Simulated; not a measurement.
# Pulling apart: C2, between Au (111) faces with pyramids, part 4 of 6

Aim: conductance and force as the electrodes are drawn apart.

DFT PBE, plane waves, PAW; relaxation of a junction, electrodes held but for their tips (the session's first sound run).

So far, conductance of the junction (G₀): step 3 (the open system, displacement 0 Å) 0.225; step 5 (displacement 0.3 Å) 0.219.

### Step 7. Transmission, displacement 0.6 Å

This step: DFT PBE, plane waves, PAW; transmission of a junction between electrodes.

The transmission is computed for this geometry in the same way.

input.yaml reads:

```yaml
crystal:
  lattice:
    - [8.8246926292, 0.0, 0.0]
    - [4.4123463146, 7.6424079975, 0.0]
    - [0.0, 0.0, 27.1577452817]
  atoms:
    - { symbol: Au, position: [0.722222222, 0.722222222, -1.0e-10] }
    - { symbol: Au, position: [0.722222222, 0.055555556, -1.0e-10] }
    - { symbol: Au, position: [0.722222222, 0.388888889, -1.0e-10] }
    - { symbol: Au, position: [0.055555556, 0.722222222, -1.0e-10] }
    - { symbol: Au, position: [0.0555555557, 0.0555555557, -1.0e-10] }
    - { symbol: Au, position: [0.0555555557, 0.3888888887, -1.0e-10] }
    - { symbol: Au, position: [0.388888889, 0.722222222, -1.0e-10] }
    - { symbol: Au, position: [0.3888888887, 0.0555555557, -1.0e-10] }
    - { symbol: Au, position: [0.388888889, 0.388888889, -1.0e-10] }
    - { symbol: Au, position: [0.8333333333, 0.8333333333, 0.0884380164] }
    - { symbol: Au, position: [0.833333333, 0.166666667, 0.0884380164] }
    - { symbol: Au, position: [0.833333333, 0.5, 0.0884380164] }
    - { symbol: Au, position: [0.166666667, 0.833333333, 0.0884380164] }
    - { symbol: Au, position: [0.1666666667, 0.1666666667, 0.0884380164] }
    - { symbol: Au, position: [0.166666667, 0.5, 0.0884380164] }
    - { symbol: Au, position: [0.5, 0.833333333, 0.0884380164] }
    - { symbol: Au, position: [0.5, 0.166666667, 0.0884380164] }
    - { symbol: Au, position: [0.5, 0.5, 0.0884380164] }
    - { symbol: Au, position: [0.9444444443, 0.9444444443, 0.1768760329] }
    - { symbol: Au, position: [0.944444444, 0.277777778, 0.1768760329] }
    - { symbol: Au, position: [0.9444444443, 0.6111111113, 0.1768760329] }
    - { symbol: Au, position: [0.277777778, 0.944444444, 0.1768760329] }
    - { symbol: Au, position: [0.277777778, 0.277777778, 0.1768760329] }
    - { symbol: Au, position: [0.277777778, 0.611111111, 0.1768760329] }
    - { symbol: Au, position: [0.6111111113, 0.9444444443, 0.1768760329] }
    - { symbol: Au, position: [0.611111111, 0.277777778, 0.1768760329] }
    - { symbol: Au, position: [0.611111111, 0.611111111, 0.1768760329] }
    - { symbol: Au, position: [0.3940720258, 0.3940720258, 0.2630654896] }
    - { symbol: Au, position: [0.7118559484, 0.3940720258, 0.2630654896] }
    - { symbol: Au, position: [0.3940720258, 0.7118559484, 0.2630654896] }
    - { symbol: Au, position: [0.5, 0.5, 0.3579578512] }
    - { symbol: C, position: [0.5, 0.5, 0.4325300148] }
    - { symbol: C, position: [0.5, 0.5, 0.4790319689] }
    - { symbol: Au, position: [0.5, 0.5, 0.5536041325] }
    - { symbol: Au, position: [0.6059279742, 0.6059279742, 0.6484964941] }
    - { symbol: Au, position: [0.2881440516, 0.6059279742, 0.6484964941] }
    - { symbol: Au, position: [0.6059279742, 0.2881440516, 0.6484964941] }
    - { symbol: Au, position: [0.388888889, 0.388888889, 0.7346859509] }
    - { symbol: Au, position: [0.388888889, 0.722222222, 0.7346859509] }
    - { symbol: Au, position: [0.3888888887, 0.0555555557, 0.7346859509] }
    - { symbol: Au, position: [0.722222222, 0.388888889, 0.7346859509] }
    - { symbol: Au, position: [0.722222222, 0.722222222, 0.7346859509] }
    - { symbol: Au, position: [0.722222222, 0.055555556, 0.7346859509] }
    - { symbol: Au, position: [0.0555555557, 0.3888888887, 0.7346859509] }
    - { symbol: Au, position: [0.055555556, 0.722222222, 0.7346859509] }
    - { symbol: Au, position: [0.0555555557, 0.0555555557, 0.7346859509] }
    - { symbol: Au, position: [0.5, 0.5, 0.8231239674] }
    - { symbol: Au, position: [0.5, 0.833333333, 0.8231239674] }
    - { symbol: Au, position: [0.5, 0.166666667, 0.8231239674] }
    - { symbol: Au, position: [0.833333333, 0.5, 0.8231239674] }
    - { symbol: Au, position: [0.8333333333, 0.8333333333, 0.8231239674] }
    - { symbol: Au, position: [0.833333333, 0.166666667, 0.8231239674] }
    - { symbol: Au, position: [0.166666667, 0.5, 0.8231239674] }
    - { symbol: Au, position: [0.166666667, 0.833333333, 0.8231239674] }
    - { symbol: Au, position: [0.1666666667, 0.1666666667, 0.8231239674] }
    - { symbol: Au, position: [0.611111111, 0.611111111, 0.9115619839] }
    - { symbol: Au, position: [0.6111111113, 0.9444444443, 0.9115619839] }
    - { symbol: Au, position: [0.611111111, 0.277777778, 0.9115619839] }
    - { symbol: Au, position: [0.9444444443, 0.6111111113, 0.9115619839] }
    - { symbol: Au, position: [0.9444444443, 0.9444444443, 0.9115619839] }
    - { symbol: Au, position: [0.944444444, 0.277777778, 0.9115619839] }
    - { symbol: Au, position: [0.277777778, 0.611111111, 0.9115619839] }
    - { symbol: Au, position: [0.277777778, 0.944444444, 0.9115619839] }
    - { symbol: Au, position: [0.277777778, 0.277777778, 0.9115619839] }
kpoints:
  mp_grid: { grid: [4, 4, 1] }
scf:
  occupations: { method: fermi_dirac, width: 0.1 }
hamiltonian:
  xc: pbe
output:
  transmission:
    leads: [[55, 0]]
    e_range: [-0.42, 0.42]
    de: 0.035
    kmesh: [4, 4]
  write_potential: true
  write_density: true
  volumetric_format: npy
```

On the command line:

```bash
$ dft run input.yaml --threads 16 --pin off --max-ram 61440MiB --backend cuda --events-out ev --progress --plain --runs-dir out --max-vram 78GiB
```

Numbers of over 12 decimals in the logs are rounded to 6 here.

What it wrote:

```text
[...]
Crystal: 64 atoms, lattice volume = 1831.570 Å³
Basis set: ecut = 420 eV, 35797 PW (Γ)
Bands: 712, of which v1, the nominal top of the filled ones, is band 593 counted from 1 (592 counted from 0)
Symmetry: 12 space group operations
[...]
k-points: 4 of 16
[...]
transmission: 172 of 172 steps passed
[...]
SCF converged after 14 iterations
[...]
--- Transmission ---
  basis      : 595 plane waves across, 43 finite elements along
  points     : 4, standing for a mesh of 4 x 4
  on the GPU : 4 of these points
[...]
filled         : 0.8 meV under the level at which it is neutral
    channels       : 7.687500e0 a spin
[...]
junction   : crystal 0 to crystal 0, -0.50 to 24.25 Å
    transmission   : 2.092867e-1 a spin
[...]
resistance     : 4.0676e-2 Ω µm² beyond half of each lead's own
```

Run time: 56 s. Hardware: 1 × NVIDIA GB200 with 16 threads of Arm Neoverse V2, shared host; peak memory 6.1 GiB; 6.8 min of CPU time.

Transmission, one spin against energy, zero at the Fermi level:

```tsv
energy (eV)	transmission, one spin
-0.420	1.54
-0.385	0.804
-0.350	0.505
-0.315	0.370
-0.280	0.297
-0.245	0.254
-0.210	0.237
-0.175	0.220
-0.140	0.215
-0.105	0.217
-0.070	0.214
-0.035	0.213
0.000	0.209
0.035	0.204
0.070	0.199
0.105	0.193
0.140	0.185
0.175	0.176
0.210	0.155
0.245	0.206
0.280	0.288
0.315	0.373
0.350	0.411
0.385	0.407
0.420	0.376
```

The conductance is 0.208 G₀. The conductance is 0.95 times that of the last run that gave one. The lead's Hamiltonian steps by 34.2 meV, which the program calls too much for a lead. The largest term of the program's error estimate is 140 %, from the k-mesh.

### Step 8. Relaxation of the scattering region, displacement 0.9 Å

This step: DFT PBE, plane waves, PAW; relaxation of a junction, electrodes held but for their tips.

The electrodes are moved to a displacement of 0.9 Å, starting from the last relaxed geometry, with the added length put in thirds behind each tip atom and into one gap between the tips; the free atoms then relax.

The cell differs from the one that the last finished run ended in (c 27.158 → 27.458 Å).

input.yaml reads:

```yaml
crystal:
  lattice:
    - [8.8246926292, 0.0, 0.0]
    - [4.4123463146, 7.6424079975, 0.0]
    - [0.0, 0.0, 27.4577452817]
  atoms:
    - { symbol: Au, position: [0.722222222, 0.722222222, 0.0] }
    - { symbol: Au, position: [0.722222222, 0.055555556, 0.0] }
    - { symbol: Au, position: [0.722222222, 0.388888889, 0.0] }
    - { symbol: Au, position: [0.055555556, 0.722222222, 0.0] }
    - { symbol: Au, position: [0.055555556, 0.055555556, 0.0] }
    - { symbol: Au, position: [0.055555556, 0.388888889, 0.0] }
    - { symbol: Au, position: [0.388888889, 0.722222222, 0.0] }
    - { symbol: Au, position: [0.388888889, 0.055555556, 0.0] }
    - { symbol: Au, position: [0.388888889, 0.388888889, 0.0] }
    - { symbol: Au, position: [0.833333333, 0.833333333, 0.087471753] }
    - { symbol: Au, position: [0.833333333, 0.166666667, 0.087471753] }
    - { symbol: Au, position: [0.833333333, 0.5, 0.087471753] }
    - { symbol: Au, position: [0.166666667, 0.833333333, 0.087471753] }
    - { symbol: Au, position: [0.166666667, 0.166666667, 0.087471753] }
    - { symbol: Au, position: [0.166666667, 0.5, 0.087471753] }
    - { symbol: Au, position: [0.5, 0.833333333, 0.087471753] }
    - { symbol: Au, position: [0.5, 0.166666667, 0.087471753] }
    - { symbol: Au, position: [0.5, 0.5, 0.087471753] }
    - { symbol: Au, position: [0.944444444, 0.944444444, 0.174943507] }
    - { symbol: Au, position: [0.944444444, 0.277777778, 0.174943507] }
    - { symbol: Au, position: [0.944444444, 0.611111111, 0.174943507] }
    - { symbol: Au, position: [0.277777778, 0.944444444, 0.174943507] }
    - { symbol: Au, position: [0.277777778, 0.277777778, 0.174943507] }
    - { symbol: Au, position: [0.277777778, 0.611111111, 0.174943507] }
    - { symbol: Au, position: [0.611111111, 0.944444444, 0.174943507] }
    - { symbol: Au, position: [0.611111111, 0.277777778, 0.174943507] }
    - { symbol: Au, position: [0.611111111, 0.611111111, 0.174943507] }
    - { symbol: Au, position: [0.394072026, 0.394072026, 0.260191268] }
    - { symbol: Au, position: [0.711855948, 0.394072026, 0.260191268] }
    - { symbol: Au, position: [0.394072026, 0.711855948, 0.260191268] }
    - { symbol: Au, position: [0.5, 0.5, 0.357688807] }
    - { symbol: C, position: [0.5, 0.5, 0.431446204] }
    - { symbol: C, position: [0.5, 0.5, 0.481082043] }
    - { symbol: Au, position: [0.5, 0.5, 0.55483944] }
    - { symbol: Au, position: [0.605927974, 0.605927974, 0.652336979] }
    - { symbol: Au, position: [0.288144052, 0.605927974, 0.652336979] }
    - { symbol: Au, position: [0.605927974, 0.288144052, 0.652336979] }
    - { symbol: Au, position: [0.388888889, 0.388888889, 0.73758474] }
    - { symbol: Au, position: [0.388888889, 0.722222222, 0.73758474] }
    - { symbol: Au, position: [0.388888889, 0.055555556, 0.73758474] }
    - { symbol: Au, position: [0.722222222, 0.388888889, 0.73758474] }
    - { symbol: Au, position: [0.722222222, 0.722222222, 0.73758474] }
    - { symbol: Au, position: [0.722222222, 0.055555556, 0.73758474] }
    - { symbol: Au, position: [0.055555556, 0.388888889, 0.73758474] }
    - { symbol: Au, position: [0.055555556, 0.722222222, 0.73758474] }
    - { symbol: Au, position: [0.055555556, 0.055555556, 0.73758474] }
    - { symbol: Au, position: [0.5, 0.5, 0.825056493] }
    - { symbol: Au, position: [0.5, 0.833333333, 0.825056493] }
    - { symbol: Au, position: [0.5, 0.166666667, 0.825056493] }
    - { symbol: Au, position: [0.833333333, 0.5, 0.825056493] }
    - { symbol: Au, position: [0.833333333, 0.833333333, 0.825056493] }
    - { symbol: Au, position: [0.833333333, 0.166666667, 0.825056493] }
    - { symbol: Au, position: [0.166666667, 0.5, 0.825056493] }
    - { symbol: Au, position: [0.166666667, 0.833333333, 0.825056493] }
    - { symbol: Au, position: [0.166666667, 0.166666667, 0.825056493] }
    - { symbol: Au, position: [0.611111111, 0.611111111, 0.912528247] }
    - { symbol: Au, position: [0.611111111, 0.944444444, 0.912528247] }
    - { symbol: Au, position: [0.611111111, 0.277777778, 0.912528247] }
    - { symbol: Au, position: [0.944444444, 0.611111111, 0.912528247] }
    - { symbol: Au, position: [0.944444444, 0.944444444, 0.912528247] }
    - { symbol: Au, position: [0.944444444, 0.277777778, 0.912528247] }
    - { symbol: Au, position: [0.277777778, 0.611111111, 0.912528247] }
    - { symbol: Au, position: [0.277777778, 0.944444444, 0.912528247] }
    - { symbol: Au, position: [0.277777778, 0.277777778, 0.912528247] }
kpoints:
  mp_grid: { grid: [2, 2, 1] }
scf:
  occupations: { method: fermi_dirac, width: 0.1 }
hamiltonian:
  xc: pbe
relax:
  constraints:
    - { sites: [0, 1, 2, 3, 4, 5, 6, 7, 8, 9, 10, 11, 12, 13, 14, 15, 16, 17, 18, 19, 20, 21, 22, 23, 24, 25, 26, 37, 38, 39, 40, 41, 42, 43, 44, 45, 46, 47, 48, 49, 50, 51, 52, 53, 54, 55, 56, 57, 58, 59, 60, 61, 62, 63] }
  f_tol: 0.05
  max_steps: 45
```

What it wrote:

```text
[...]
Crystal: 64 atoms, lattice volume = 1851.803 Å³
Basis set: ecut = 420 eV, 36169 PW (Γ), exchange–correlation on 120×120×384 points (8 copies of the dense FFT grid, shifted against one another)
Bands: 712, of which v1, the nominal top of the filled ones, is band 593 counted from 1 (592 counted from 0)
Symmetry: 12 space group operations
[...]
k-points: 2 of 4
[...]
- { symbol: Au, position: [0.833333, 0.833333, 0.087472] }
    - { symbol: Au, position: [0.833333333, 0.166667, 0.087472] }
    - { symbol: Au, position: [0.833333, 0.500000, 0.087472] }
[...]
- { symbol: C, position: [0.5, 0.500000, 0.433275] }
    - { symbol: C, position: [0.5, 0.500000, 0.479253] }
[...]
- { symbol: Au, position: [0.944444, 0.277777778, 0.912528] }
    - { symbol: Au, position: [0.277777778, 0.611111, 0.912528] }
    - { symbol: Au, position: [0.277778, 0.944444, 0.912528] }
    - { symbol: Au, position: [0.277778, 0.277777778, 0.912528] }
[key lines of the parts left out:]
SCF converged after 4 iterations
```

Wall time 5.3 s (1 × NVIDIA GB200 with 16 threads); peak memory 1.6 GiB.

Step by step:

```tsv
step	energy less that of the first step (eV)	largest force component (eV/Å)
1	0.0000	4.9945
2	-0.2595	1.6841
3	-0.2827	0.4878
4	-0.2844	0.0120
5	-0.2844	0.0113
```

The run keeps the 12 symmetry operations that it works with, so distortions that break them were not tested.

The atoms that moved most (Å):

```tsv
atom	dx	dy	dz	length
Au34	0.000	0.000	-0.053	0.053
Au31	0.000	0.000	0.053	0.053
C33	0.000	0.000	-0.050	0.050
C32	0.000	0.000	0.050	0.050
Au37	0.000	0.005	-0.007	0.009
Au36	0.004	-0.002	-0.007	0.009
Au35	-0.004	-0.002	-0.007	0.009
Au28	0.004	0.002	0.007	0.009
```

The largest force component on a free atom ends at 0.011 eV/Å, under the limit of 0.05. The apex atoms end 5.31 Å apart, and their nearest bridge atoms lie at 2.02 Å (Au–C) and 2.02 Å (Au–C).

### Step 9. Transmission, displacement 0.9 Å

This step: DFT PBE, plane waves, PAW; transmission of a junction between electrodes.

The transmission is computed for this geometry in the same way.

input.yaml reads:

```yaml
crystal:
  lattice:
    - [8.8246926292, 0.0, 0.0]
    - [4.4123463146, 7.6424079975, 0.0]
    - [0.0, 0.0, 27.4577452817]
  atoms:
    - { symbol: Au, position: [0.722222222, 0.722222222, -1.0e-10] }
    - { symbol: Au, position: [0.722222222, 0.055555556, -1.0e-10] }
    - { symbol: Au, position: [0.722222222, 0.388888889, -1.0e-10] }
    - { symbol: Au, position: [0.055555556, 0.722222222, -1.0e-10] }
    - { symbol: Au, position: [0.0555555557, 0.0555555557, -1.0e-10] }
    - { symbol: Au, position: [0.0555555557, 0.3888888887, -1.0e-10] }
    - { symbol: Au, position: [0.388888889, 0.722222222, -1.0e-10] }
    - { symbol: Au, position: [0.3888888887, 0.0555555557, -1.0e-10] }
    - { symbol: Au, position: [0.388888889, 0.388888889, -1.0e-10] }
    - { symbol: Au, position: [0.8333333333, 0.8333333333, 0.0874717534] }
    - { symbol: Au, position: [0.833333333, 0.166666667, 0.0874717534] }
    - { symbol: Au, position: [0.833333333, 0.5, 0.0874717534] }
    - { symbol: Au, position: [0.166666667, 0.833333333, 0.0874717534] }
    - { symbol: Au, position: [0.1666666667, 0.1666666667, 0.0874717534] }
    - { symbol: Au, position: [0.166666667, 0.5, 0.0874717534] }
    - { symbol: Au, position: [0.5, 0.833333333, 0.0874717534] }
    - { symbol: Au, position: [0.5, 0.166666667, 0.0874717534] }
    - { symbol: Au, position: [0.5, 0.5, 0.0874717534] }
    - { symbol: Au, position: [0.9444444443, 0.9444444443, 0.1749435069] }
    - { symbol: Au, position: [0.944444444, 0.277777778, 0.1749435069] }
    - { symbol: Au, position: [0.9444444443, 0.6111111113, 0.1749435069] }
    - { symbol: Au, position: [0.277777778, 0.944444444, 0.1749435069] }
    - { symbol: Au, position: [0.277777778, 0.277777778, 0.1749435069] }
    - { symbol: Au, position: [0.277777778, 0.611111111, 0.1749435069] }
    - { symbol: Au, position: [0.6111111113, 0.9444444443, 0.1749435069] }
    - { symbol: Au, position: [0.611111111, 0.277777778, 0.1749435069] }
    - { symbol: Au, position: [0.611111111, 0.611111111, 0.1749435069] }
    - { symbol: Au, position: [0.3943788912, 0.3943788912, 0.2604500328] }
    - { symbol: Au, position: [0.7112422177, 0.3943788912, 0.2604500328] }
    - { symbol: Au, position: [0.3943788912, 0.7112422177, 0.2604500328] }
    - { symbol: Au, position: [0.5, 0.5, 0.3596172833] }
    - { symbol: C, position: [0.5, 0.5, 0.433275466] }
    - { symbol: C, position: [0.5, 0.5, 0.4792527807] }
    - { symbol: Au, position: [0.5, 0.5, 0.5529109634] }
    - { symbol: Au, position: [0.6056211088, 0.6056211088, 0.652078214] }
    - { symbol: Au, position: [0.2887577823, 0.6056211088, 0.652078214] }
    - { symbol: Au, position: [0.6056211088, 0.2887577823, 0.652078214] }
    - { symbol: Au, position: [0.388888889, 0.388888889, 0.7375847399] }
    - { symbol: Au, position: [0.388888889, 0.722222222, 0.7375847399] }
    - { symbol: Au, position: [0.3888888887, 0.0555555557, 0.7375847399] }
    - { symbol: Au, position: [0.722222222, 0.388888889, 0.7375847399] }
    - { symbol: Au, position: [0.722222222, 0.722222222, 0.7375847399] }
    - { symbol: Au, position: [0.722222222, 0.055555556, 0.7375847399] }
    - { symbol: Au, position: [0.0555555557, 0.3888888887, 0.7375847399] }
    - { symbol: Au, position: [0.055555556, 0.722222222, 0.7375847399] }
    - { symbol: Au, position: [0.0555555557, 0.0555555557, 0.7375847399] }
    - { symbol: Au, position: [0.5, 0.5, 0.8250564934] }
    - { symbol: Au, position: [0.5, 0.833333333, 0.8250564934] }
    - { symbol: Au, position: [0.5, 0.166666667, 0.8250564934] }
    - { symbol: Au, position: [0.833333333, 0.5, 0.8250564934] }
    - { symbol: Au, position: [0.8333333333, 0.8333333333, 0.8250564934] }
    - { symbol: Au, position: [0.833333333, 0.166666667, 0.8250564934] }
    - { symbol: Au, position: [0.166666667, 0.5, 0.8250564934] }
    - { symbol: Au, position: [0.166666667, 0.833333333, 0.8250564934] }
    - { symbol: Au, position: [0.1666666667, 0.1666666667, 0.8250564934] }
    - { symbol: Au, position: [0.611111111, 0.611111111, 0.9125282469] }
    - { symbol: Au, position: [0.6111111113, 0.9444444443, 0.9125282469] }
    - { symbol: Au, position: [0.611111111, 0.277777778, 0.9125282469] }
    - { symbol: Au, position: [0.9444444443, 0.6111111113, 0.9125282469] }
    - { symbol: Au, position: [0.9444444443, 0.9444444443, 0.9125282469] }
    - { symbol: Au, position: [0.944444444, 0.277777778, 0.9125282469] }
    - { symbol: Au, position: [0.277777778, 0.611111111, 0.9125282469] }
    - { symbol: Au, position: [0.277777778, 0.944444444, 0.9125282469] }
    - { symbol: Au, position: [0.277777778, 0.277777778, 0.9125282469] }
kpoints:
  mp_grid: { grid: [4, 4, 1] }
scf:
  occupations: { method: fermi_dirac, width: 0.1 }
hamiltonian:
  xc: pbe
output:
  transmission:
    leads: [[55, 0]]
    e_range: [-0.42, 0.42]
    de: 0.035
    kmesh: [4, 4]
  write_potential: true
  write_density: true
  volumetric_format: npy
```

What it wrote:

```text
[...]
Crystal: 64 atoms, lattice volume = 1851.803 Å³
Basis set: ecut = 420 eV, 36169 PW (Γ)
Bands: 712, of which v1, the nominal top of the filled ones, is band 593 counted from 1 (592 counted from 0)
Symmetry: 12 space group operations
[...]
k-points: 4 of 16
[...]
transmission: 172 of 172 steps passed
[...]
SCF converged after 16 iterations
[...]
--- Transmission ---
  basis      : 595 plane waves across, 43 finite elements along
  points     : 4, standing for a mesh of 4 x 4
  on the GPU : 4 of these points
[...]
filled         : 0.9 meV under the level at which it is neutral
    channels       : 7.687500e0 a spin
[...]
junction   : crystal 0 to crystal 0, -0.50 to 24.55 Å
    transmission   : 1.897902e-1 a spin
[...]
resistance     : 4.4997e-2 Ω µm² beyond half of each lead's own
```

Run time: 55 s. Hardware: 1 × NVIDIA GB200 with 16 threads; peak memory 6.7 GiB.

The conductance is 0.189 G₀. The conductance is 0.91 times that of the last run that gave one. The lead's Hamiltonian steps by 34.5 meV, which the program calls too much for a lead. The largest term of the program's error estimate is 162 %, from the k-mesh.

(Part 4 of 6 ends here.)

[Logs are printed without paths, hosts, clocks, repeated set-up lines and the standing remarks that a program may print on its own settings, such as how far it seeks lower states.]

[Hosts, paths, dates, database ids (printed as entryN), source tags and the programs' standing remarks are cut or masked in the printed files.]
